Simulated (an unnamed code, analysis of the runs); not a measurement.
# Scatterers in a linear Ti chain, part 3 of 7

Which defect blocks the current most, and in which spin?

unnamed code; DFT PBE, plane waves, PAW; relaxation of a chain's period (the session's first sound run).

So far, absolute moment (μB): step 2 (relaxation of atoms and period) 3.02; step 3 (channels of the lead, other starting moments, k-mesh 1×1×31) 3.02.

### 4. The open system, 12 atoms, defect one atom moved sideways, not relaxed

This step: DFT PBE, plane waves, PAW; transmission of a junction in a chain (unnamed code).

System of this step: linear Ti chain, one atom moved sideways, not relaxed. The cell holds 12 atoms: 12 Ti. Cell: a = 7.500 Å, b = 7.500 Å, c = 31.569 Å, α = 90.0°, β = 90.0°, γ = 90.0°. Regions: held atoms, 8 atoms (8 Ti); free atoms, 4 atoms (4 Ti). Vacuum lies along a and b. The structure's axis is c.

The cell is now read as a scatterer between two semi-infinite leads, named by two sites one period apart. The scattering states in its self-consistent potential are matched to the leads' states at each energy. One point across is taken, as for a wire in vacuum.

File input.yaml:

```yaml
crystal:
  lattice:
    - [7.5, 0.0, 0.0]
    - [0.0, 7.5, 0.0]
    - [0.0, 0.0, 31.5688978395]
  atoms:
    - { symbol: Ti, position: [0.5, 0.5, 0.0], spin: 1.94 }
    - { symbol: Ti, position: [0.5, 0.5, 0.083333333], spin: 1.94 }
    - { symbol: Ti, position: [0.5, 0.5, 0.166666667], spin: 1.94 }
    - { symbol: Ti, position: [0.5, 0.5, 0.25], spin: 1.94 }
    - { symbol: Ti, position: [0.5, 0.5, 0.333333333], spin: 1.94 }
    - { symbol: Ti, position: [0.5, 0.5, 0.416666667], spin: 1.94 }
    - { symbol: Ti, position: [0.606666667, 0.5, 0.5], spin: 1.94 }
    - { symbol: Ti, position: [0.5, 0.5, 0.583333333], spin: 1.94 }
    - { symbol: Ti, position: [0.5, 0.5, 0.666666667], spin: 1.94 }
    - { symbol: Ti, position: [0.5, 0.5, 0.75], spin: 1.94 }
    - { symbol: Ti, position: [0.5, 0.5, 0.833333333], spin: 1.94 }
    - { symbol: Ti, position: [0.5, 0.5, 0.916666667], spin: 1.94 }
magnetization:
  spin_polarized: true
kpoints:
  mp_grid: { grid: [1, 1, 4] }
scf:
  occupations: { method: fermi_dirac, width: 0.05 }
hamiltonian:
  xc: pbe
output:
  transmission:
    e_range: [-2, 2]
    de: 0.035
    kmesh: [1, 1]
    reduced_basis: true
    leads: [[11, 0]]
  dos: { projected: true, e_range: [-4, 3] }
  write_potential: true
  write_density: true
  volumetric_format: npy
  elf: true
```

The run is started by

```console
dft run input.yaml --threads 4 --pin off --max-ram 8192MiB --backend cpu --events-out ev --progress --plain --runs-dir out
```

Numbers of over 12 decimals in the logs are rounded to 6 here.

What it wrote:

```text
[...]
Crystal: 12 atoms, lattice volume = 1775.751 Å³
Basis set: ecut = 420 eV, 34681 PW (Γ)
Bands: 101, of which v1, the nominal top of the filled ones, is band 72 counted from 1 (71 counted from 0)
Symmetry: 4 space group operations
[...]
k-points: 3 of 4
[...]
Starting moments: Σ|m| = 23.28 μB on 12 of 12 sites
[...]
SCF iter   1: F=—  HF=-29945.606313 eV  |F-HF|=—  |Δ(HF+E_count)|=         —  Δρ=1.89e-2 (↑1.89e-2 ↓6.52e-3)  dr2=1.98e1  dr2_m=1.20e0  M=31.006 μB ∫|m|=31.007 μB  β_m=0.30  ethr=3.10e-3  ⟨swp⟩=8.3  Hψ=2567  notcnv=0
[...]
SCF iter   5: F=—  HF=-29951.951238 eV  |F-HF|=—  |Δ(HF+E_count)|=   7.80e-2  Δρ=6.73e-4 (↑6.73e-4 ↓3.47e-4)  dr2=1.04e-2  dr2_m=2.64e-3  M=35.700 μB ∫|m|=35.700 μB  β_m=0.82  ethr=2.75e-5  ⟨swp⟩=14.0  Hψ=5916  notcnv=0
automatic band count: the SCF goes on with 118 bands, as 101 were too few: the levels above may hold too much charge
SCF iter   6: F=—  HF=-29951.972100 eV  |F-HF|=—  |Δ(HF+E_count)|=   2.09e-2  Δρ=8.12e-4 (↑8.12e-4 ↓9.71e-5)  dr2=3.42e-3  dr2_m=2.82e-3  M=35.903 μB ∫|m|=35.903 μB  β_m=0.91  ethr=7.20e-6  ⟨swp⟩=2.7  Hψ=1342  notcnv=0  defer=73
[...]
SCF iter  30: F=-29952.219781 eV  HF=-29952.219781 eV  |F-HF|=4.17e-9  |Δ(HF+E_count)|=   2.16e-8  Δρ=4.65e-7 (↑4.65e-7 ↓1.19e-7)  dr2=5.88e-9  dr2_m=9.12e-10  M=35.915 μB ∫|m|=35.915 μB  ethr=1.83e-11  ⟨swp⟩=7.2  Hψ=2666  notcnv=0
SCF 1 converged in 30 iterations: F = -29952.219781 eV  dr2 = 5.88e-9
[...]
transmission: 80 of 480 steps passed
transmission: 120 of 480 steps passed
[...]
transmission: 480 of 480 steps passed
Bands: 118, of which v1, the nominal top of the filled ones, is band 72 counted from 1 (71 counted from 0)
Symmetry: 2 space group operations
[...]
Starting moments: Σ|m| = 23.28 μB on 12 of 12 sites; this step starts from the density that it was given
[...]
SCF iter   4: F=—  HF=-29952.218896 eV  |F-HF|=—  |Δ(HF+E_count)|=   2.08e-3  Δρ=3.62e-4 (↑3.62e-4 ↓4.18e-5)  dr2=1.07e-2  dr2_m=5.05e-4  M=35.898 μB ∫|m|=35.898 μB  ethr=6.94e-7  ⟨swp⟩=1.0  Hψ=2071  notcnv=0
an SCF along what the orbitals of the run's state read of its open shells (or to have them read: on a GPU, or by another smearing), with 2 of the crystal's symmetry operations given up, reached no lower state that the run goes on to. This is no proof of a minimum
[...]
SCF iter   3: F=—  HF=-29952.214612 eV  |F-HF|=—  |Δ(HF+E_count)|=   2.59e-2  Δρ=1.49e-3 (↑1.49e-3 ↓1.10e-4)  dr2=2.69e-1  dr2_m=8.21e-3  M=35.949 μB ∫|m|=35.949 μB  ethr=3.18e-6  ⟨swp⟩=1.0  Hψ=2184  notcnv=0
[...]
at 9 of the mixer's solves, the last at iteration 20, it left a direction of its history that read negative out of its fit and stepped the other way along it
WARN: The output density's exchange-correlation potential varies sharply where the density is thin. Do not read a vacuum level from v_tot or v_xc, or from such a field of the output density. On a cell that repeats whose density bears no net charge and no dipole along the vacuum's axis use v_es (v_loc + v_h of the components); under efield.dipole_correction with no amplitude use v_es + v_field, which holds any externa [...]
SCF converged after 30 iterations
Magnetization: 35.9151 μB (89.9575 up, 54.0425 down)
Absolute magnetization: 35.9151 μB (∫|ρ↑−ρ↓|, with the PAW one-centre terms)
[...]
Per-site moments (μB) at R_I (Å): [(1.945136, 1.085181), (1.943879, 1.085181), (1.942554, 1.085181), (1.945666, 1.085181), (1.938062, 1.085181), (1.926735, 1.085181), (2.002685, 1.134248), (1.926735, 1.085181), (1.938062, 1.085181), (1.945666, 1.085181), (1.942554, 1.085181), (1.943879, 1.085181)]
Free energy (F): -29952.219781 eV
[...]
Internal energy: -29952.055177 eV  (E = F + TS)
E sigma→0 (E₀):  -29952.137479 eV
Entropy (-TS):   -0.164604 eV (-13.717 meV/atom)
Fermi energy:    -1.250754 eV
[...]
--- Band table (eV; the first three rows and the last of 6) ---
  k-point 0 ↑: bands = [... 68 lower, -1.9926, -1.9582, -1.8253, -1.7964, -1.7237, -1.7191, -1.6516, -1.6085, ... 42 higher]
  k-point 1 ↑: bands = [... 68 lower, -2.0532, -1.9280, -1.8642, -1.8489, -1.8047, -1.6955, -1.6617, -1.6289, ... 42 higher]
  k-point 2 ↑: bands = [... 68 lower, -2.0679, -2.0193, -1.9672, -1.9226, -1.7300, -1.7123, -1.6454, -1.6231, ... 42 higher]
  k-point 2 ↓: bands = [... 68 lower, -0.3243, -0.2643, -0.2332, -0.2141, 0.0015, 0.0337, 0.0522, 0.0549, ... 42 higher]
--- Transmission ---
  basis      : 497 plane waves across, 40 finite elements along
  points     : 1, standing for a mesh of 1 x 1
[...]
crystal 0  : Ti1, at the sites [11, 0], period 2.6307 Å, over 28.94 Å; its Hamiltonian steps by up to 9.4 meV
[...]
filled         : 83.9 meV under the level at which it is neutral
    channels       : 6.000000e0 up, 1.000000e0 down
[...]
junction   : crystal 0 to crystal 0, 0.62 to 29.56 Å
    transmission   : 2.771142e0 up, 9.997453e-1 down
    error estimate : 1.278002e-3 up, 3.965771e-5 down from the reduction of the transverse basis, at the most 7.102935e-3 at 0.485000 eV
    conductance    : 2.5949e14 S/m² at 300 K (2.6082e14 on every other energy)
    error estimate : 0.5 % from the energy spacing and 0.0 % from band edges of the leads and from resonances (wavevectors taken as independent; lower de), 0.0 % from the reduction of the transverse basis, 0.6 % from the steps of its leads' Hamiltonians or their offsets (lay more layers), 4.0 % from the distance to neutral
    resistance     : 3.8798e-6 Ω µm² beyond half of each lead's own
```

Wall time 4.7 min (4 threads of Intel Xeon Platinum 8488C (Sapphire Rapids), shared host); peak memory 4.5 GiB; 17 min of CPU time.

Numbers from this step:

* energy at zero smearing: -29952.1375 eV
* total moment: 35.92 μB
* absolute moment: 35.92 μB
* transmission at the energy nearest the Fermi level, spin up: 2.771
* transmission at the energy nearest the Fermi level, spin down: 0.9997
* step of the lead's Hamiltonian: 9.4 meV
* conductance of the junction: 1.884 G₀

The transmission by energy, zero at the Fermi level:

| energy (eV) | spin up | spin down |
| --- | --- | --- |
| -2.00 | 0.998 | 0 |
| -1.90 | 0.999 | 0 |
| -1.79 | 0.999 | 0.598 |
| -1.69 | 1.000 | 0.913 |
| -1.58 | 1.000 | 0.960 |
| -1.48 | 1.03 | 0.980 |
| -1.37 | 1.19 | 0.991 |
| -1.23 | 1.38 | 0.999 |
| -1.12 | 2.44 | 1 |
| -1.02 | 2.94 | 0.999 |
| -0.92 | 3.33 | 0.998 |
| -0.81 | 3.60 | 0.996 |
| -0.70 | 3.78 | 0.995 |
| -0.60 | 3.89 | 0.995 |
| -0.53 | 3.91 | 0.996 |
| -0.49 | 3.89 | 0.996 |
| -0.39 | 2.72 | 0.997 |
| -0.35 | 3.77 | 0.997 |
| -0.28 | 2.62 | 0.998 |
| -0.21 | 3.70 | 0.998 |
| -0.18 | 2.28 | 0.999 |
| -0.07 | 2.56 | 0.999 |
| -0.01 | 2.77 | 1.000 |
| 0.07 | 2.90 | 1.000 |
| 0.17 | 2.99 | 1.000 |
| 0.20 | 3.00 | 1.000 |
| 0.28 | 2.99 | 1.000 |
| 0.38 | 2.92 | 1.000 |
| 0.48 | 3.18 | 2.08 |
| 0.52 | 3.44 | 2.24 |
| 0.59 | 2.86 | 2.53 |
| 0.69 | 2.44 | 2.88 |
| 0.80 | 2.08 | 3.19 |
| 0.91 | 1.24 | 3.48 |
| 1.01 | 1.06 | 3.70 |
| 1.11 | 0.237 | 3.78 |
| 1.22 | 0.0951 | 3.73 |
| 1.36 | 4.7e-4 | 4.37 |
| 1.47 | 0.0415 | 4.34 |
| 1.57 | 0.123 | 3.70 |
| 1.68 | 0.237 | 2.73 |
| 1.78 | 0.673 | 3.12 |
| 1.89 | 1.68 | 3.19 |
| 1.99 | 1.83 | 2.34 |

The open channels of the lead by energy, zero at the Fermi level:

| energy (eV) | spin up | spin down |
| --- | --- | --- |
| -2.000 | 1 | 0 |
| -1.895 | 1 | 0 |
| -1.790 | 1 | 1 |
| -1.685 | 1 | 1 |
| -1.615 | 1 | 1 |
| -1.510 | 1 | 1 |
| -1.405 | 3 | 1 |
| -1.300 | 3 | 1 |
| -1.195 | 3 | 1 |
| -1.090 | 4 | 1 |
| -0.985 | 4 | 1 |
| -0.915 | 4 | 1 |
| -0.810 | 4 | 1 |
| -0.705 | 4 | 1 |
| -0.600 | 4 | 1 |
| -0.495 | 5 | 1 |
| -0.390 | 5 | 1 |
| -0.285 | 5 | 1 |
| -0.215 | 5 | 1 |
| -0.110 | 5 | 1 |
| -0.005 | 6 | 1 |
| 0.100 | 6 | 1 |
| 0.205 | 6 | 1 |
| 0.310 | 6 | 1 |
| 0.415 | 5 | 4 |
| 0.485 | 5 | 4 |
| 0.590 | 5 | 4 |
| 0.695 | 5 | 4 |
| 0.800 | 5 | 4 |
| 0.905 | 3 | 4 |
| 1.010 | 2 | 4 |
| 1.115 | 1 | 4 |
| 1.185 | 1 | 5 |
| 1.290 | 1 | 5 |
| 1.395 | 1 | 5 |
| 1.500 | 1 | 5 |
| 1.605 | 1 | 5 |
| 1.710 | 1 | 6 |
| 1.815 | 3 | 6 |
| 1.885 | 3 | 6 |

Projected DOS an atom over height of the atomic layer and energy from the Fermi level. Layers: Ti Ti Ti Ti Ti Ti Ti Ti Ti Ti Ti Ti (hydrogen named only where alone); broadened by a Gaussian of 0.15 eV, since few k-points sample the long cell.

Ten even steps from '0' (0.00 states/eV) to '9' (4.77 states/eV), each cell a mean:
```
555555655555
434444544443
555556665555
998999799989
677777677777
333333533333
555554545555
565665556656
333334443333
333334443333
333344344333
333343234333
222221112222
011100000111
000000000000
000000000000
000000000000
000000000000
000000000000
000000000000
000000000000
000000000000
```
Columns: height of the atomic layer (Å) from 0 to 28.9; rows upwards: energy from the Fermi level (eV) from -3.98 to 1.47.

Site moment by atom:

| atom | site moment (μB) |
| --- | --- |
| Ti1 | 1.95 |
| Ti2 | 1.94 |
| Ti3 | 1.94 |
| Ti4 | 1.95 |
| Ti5 | 1.94 |
| Ti6 | 1.93 |
| Ti7 | 2.00 |
| Ti8 | 1.93 |
| Ti9 | 1.94 |
| Ti10 | 1.95 |
| Ti11 | 1.94 |
| Ti12 | 1.94 |

Spin density in the ca plane at fractional y = 0.500, with atoms of Ti within 0.2 Å of it.

Ten even steps from '0' (0.0 e/Å³) to '9' (1.6 e/Å³), each cell a mean:
```
00000000000000000000000000000000000000000000
00000000000000000000000000000000000000000000
00000000000000000000000000000000000000000000
00000000000000000000000000000000000000000000
00000000000000000000000000000000000000000000
11000000000000000000000000000000000000000000
45310000000000000000000000000000000000000000
79510001210000000000012110000000000112100000
46310014541001243100135520002332000255210013
11100026962001597200159830014983101389410027
00000015851001475200147620013663000267310025
00000012321000111000023310001111000133100011
00000000100000000000001100000000000011000000
00000000000000000000000000000000000000000000
00000000000000000000000000000000000000000000
00000000000000000000000000000000000000000000
00000000000000000000000000000000000000000000
00000000000000000000000000000000000000000000
00000000000000000000000000000000000000000000
00000000000000000000000000000000000000000000
```
Columns run along c (16.0 Å, from fractional 0.49 to 1.00 of the cell), rows up along a (7.5 Å). Atoms in or near the plane, at fractional coordinates: Ti at (0.50, 0.61), Ti at (0.58, 0.50), Ti at (0.67, 0.50), Ti at (0.75, 0.50), Ti at (0.83, 0.50), Ti at (0.92, 0.50).

Valence density in the ca plane at fractional y = 0.500, with atoms of Ti within 0.2 Å of it. It is the smooth field of the valence electrons, not physical close to the nuclei.

Values in units of 1e0 e/Å³, 11 rows by 16 columns, each cell a mean:
```
0.0 0.0 0.0 0.0 0.0 0.0 0.0 0.0 0.0 0.0 0.0 0.0 0.0 0.0 0.0 0.0
0.0 0.0 0.0 0.0 0.0 0.0 0.0 0.0 0.0 0.0 0.0 0.0 0.0 0.0 0.0 0.0
0.2 0.1 0.0 0.0 0.0 0.0 0.0 0.0 0.0 0.0 0.0 0.0 0.0 0.0 0.0 0.0
4.6 0.5 0.1 0.1 0.1 0.1 0.1 0.1 0.1 0.1 0.1 0.1 0.1 0.1 0.1 0.1
7.1 0.8 1.7 2.5 0.3 3.0 0.9 1.0 3.1 0.3 2.4 1.6 0.5 3.4 0.5 1.6
0.8 0.2 3.9 5.6 0.5 7.1 2.1 2.2 7.1 0.5 5.6 3.8 1.0 7.8 1.0 3.8
0.1 0.1 0.8 1.2 0.2 1.4 0.4 0.5 1.5 0.2 1.1 0.7 0.3 1.7 0.3 0.7
0.0 0.0 0.1 0.1 0.1 0.0 0.1 0.1 0.1 0.1 0.1 0.1 0.1 0.1 0.1 0.1
0.0 0.0 0.0 0.0 0.0 0.0 0.0 0.0 0.0 0.0 0.0 0.0 0.0 0.0 0.0 0.0
0.0 0.0 0.0 0.0 0.0 0.0 0.0 0.0 0.0 0.0 0.0 0.0 0.0 0.0 0.0 0.0
0.0 0.0 0.0 0.0 0.0 0.0 0.0 0.0 0.0 0.0 0.0 0.0 0.0 0.0 0.0 0.0
```
Columns run along c (16.0 Å, from fractional 0.49 to 1.00 of the cell), rows up along a (7.5 Å). Atoms in or near the plane, at fractional coordinates: Ti at (0.50, 0.61), Ti at (0.58, 0.50), Ti at (0.67, 0.50), Ti at (0.75, 0.50), Ti at (0.83, 0.50), Ti at (0.92, 0.50).

ELF in the ca plane at fractional y = 0.500, with atoms of Ti within 0.2 Å of it. It is the smooth field of the valence electrons, not physical close to the nuclei.

Ten even steps from '0' (0.02) to '9' (0.70), each cell a mean:
```
11111111100000000000000000000000000000000000
11122233221100000001112211000000011122111000
11123555433321111123333333221111233333333211
00014687655553111346555555532112455555555421
00014898767874211478765667752112577655677631
45313887667984101379754568852002688654578730
76743764445873000268534446841001486444358610
40663536864552233246358744632332364478536423
75743358895344777534488873437776343788844357
56424375157336614733571383347228434731743374
11146377476335746734485673447558343765844376
21367349984443566335379953534664353599635336
43577424543662111157445435731111475355347511
44566533345873100279754457851001587544478620
33345444457874101378865568852112688655678631
21223334556663211357765566642112567655666531
11111223444432111234544444321112344444444321
00000012222111000112223222111001112222221110
00000000110000000000011100000000000111100000
11100000000000000000000000000000000000000000
```
Columns run along c (16.0 Å, from fractional 0.49 to 1.00 of the cell), rows up along a (7.5 Å). Atoms in or near the plane, at fractional coordinates: Ti at (0.50, 0.61), Ti at (0.58, 0.50), Ti at (0.67, 0.50), Ti at (0.75, 0.50), Ti at (0.83, 0.50), Ti at (0.92, 0.50).

By hand: the program gives 2.5949 × 10^14 S/m² over the cell's cross-section of 56.25 Å² = 5.625 × 10^-19 m², so one cell conducts 1.460 × 10^-4 S. Divided by G0 = 2e²/h = 7.748 × 10^-5 S this is 1.88 G0, a resistance of 6.85 kΩ.

The conductance is 1.88 G₀, with 6 spin-up and 1 spin-down channels open in the lead. The lead's Hamiltonian steps by 9.4 meV, which the program lets pass, though it counts in the error estimate.

### 5. Conductance and thermopower from T(E), 12 atoms

This step: Landauer integrals over the computed T(E), interpolated linearly between its energies (analysis of the runs above).

Conductance and thermopower are moments of T(E) over the thermal window; sliding the window along E stands for a gate that leaves T(E) rigid.

Numbers from this step:

* conductance at 300 K, interpolated from T(E): 1.883 G₀
* thermopower at 300 K: -4.414 μV/K
* Lorenz number over L0: 0.9912
* spin polarisation of the transmission: 47.13 %

T(E) held rigid; rough near sharp steps of T(E). Table of conductance at 300 K by shift of the leads' level:

| shift of the leads' level (eV) | conductance at 300 K (G₀) |
| --- | --- |
| -1.6 | 0.975 |
| -1.4 | 1.07 |
| -1.2 | 1.32 |
| -1.0 | 2.00 |
| -0.8 | 2.30 |
| -0.6 | 2.44 |
| -0.4 | 2.19 |
| -0.2 | 1.97 |
| 0.0 | 1.88 |
| 0.2 | 2.00 |
| 0.4 | 2.14 |
| 0.6 | 2.76 |
| 0.8 | 2.61 |
| 1.0 | 2.33 |
| 1.2 | 1.94 |
| 1.4 | 2.09 |
| 1.6 | 1.71 |

T(E) held rigid; rough near sharp steps of T(E). The thermopower at 300 K by shift of the leads' level:

| shift of the leads' level (eV) | thermopower at 300 K (μV/K) |
| --- | --- |
| -1.65 | -3.32 |
| -1.55 | -1.79 |
| -1.40 | -5.23 |
| -1.30 | -6.05 |
| -1.20 | -19.8 |
| -1.10 | -13.9 |
| -0.95 | -6.12 |
| -0.85 | -4.08 |
| -0.75 | -2.65 |
| -0.65 | -1.43 |
| -0.50 | 3.09 |
| -0.40 | 5.73 |
| -0.30 | 3.60 |
| -0.15 | 8.36 |
| -0.05 | -5.11 |
| 0.05 | -3.17 |
| 0.15 | -1.07 |
| 0.30 | -0.772 |
| 0.40 | -11.9 |
| 0.50 | -11.4 |
| 0.65 | 1.30 |
| 0.75 | 2.32 |
| 0.85 | 5.02 |
| 0.95 | 3.04 |
| 1.10 | 6.47 |
| 1.20 | 3.07 |
| 1.30 | -8.35 |
| 1.40 | 0.303 |
| 1.55 | 11.0 |
| 1.65 | 5.84 |

The two levels move by half the bias each and T(E) is held rigid. The current from the zero-bias T(E) by bias:

| bias (V) | current from the zero-bias T(E) (μA) |
| --- | --- |
| 0.000 | 0 |
| 0.100 | 14.6 |
| 0.200 | 29.0 |
| 0.300 | 43.5 |
| 0.400 | 58.4 |
| 0.500 | 74.1 |
| 0.600 | 89.9 |
| 0.700 | 106 |
| 0.800 | 122 |
| 0.900 | 140 |
| 1.000 | 159 |
| 1.100 | 179 |
| 1.200 | 199 |
| 1.300 | 219 |
| 1.400 | 239 |
| 1.500 | 258 |
| 1.600 | 277 |
| 1.700 | 296 |
| 1.800 | 314 |
| 1.900 | 332 |
| 2.000 | 349 |

By hand, Mott's formula: S = −(π²k²T/3e) d ln T/dE, and π²k²T/3e = 7.33 μV/K × eV at 300 K. The computed T is 3.56 at -0.075 eV and 3.90 at +0.065 eV (both spins added), so d ln T/dE ≈ 0.654 per eV and S ≈ -4.79 μV/K, against -4.41 from the integrals.

The thermopower is -4.41 μV/K. The Lorenz ratio is 0.99, where the Wiedemann-Franz law gives 1. Moving the level by up to 0.1 eV either way gives -5.1 to -2.0 μV/K.

(Continued in part 4 of 7.)

[Logs are printed without paths, hosts, clocks, repeated set-up lines and the standing remarks that a program may print on its own settings, such as how far it seeks lower states.]

[Hosts, paths, dates, database ids (printed as entryN), source tags and the programs' standing remarks are cut or masked in the printed files.]
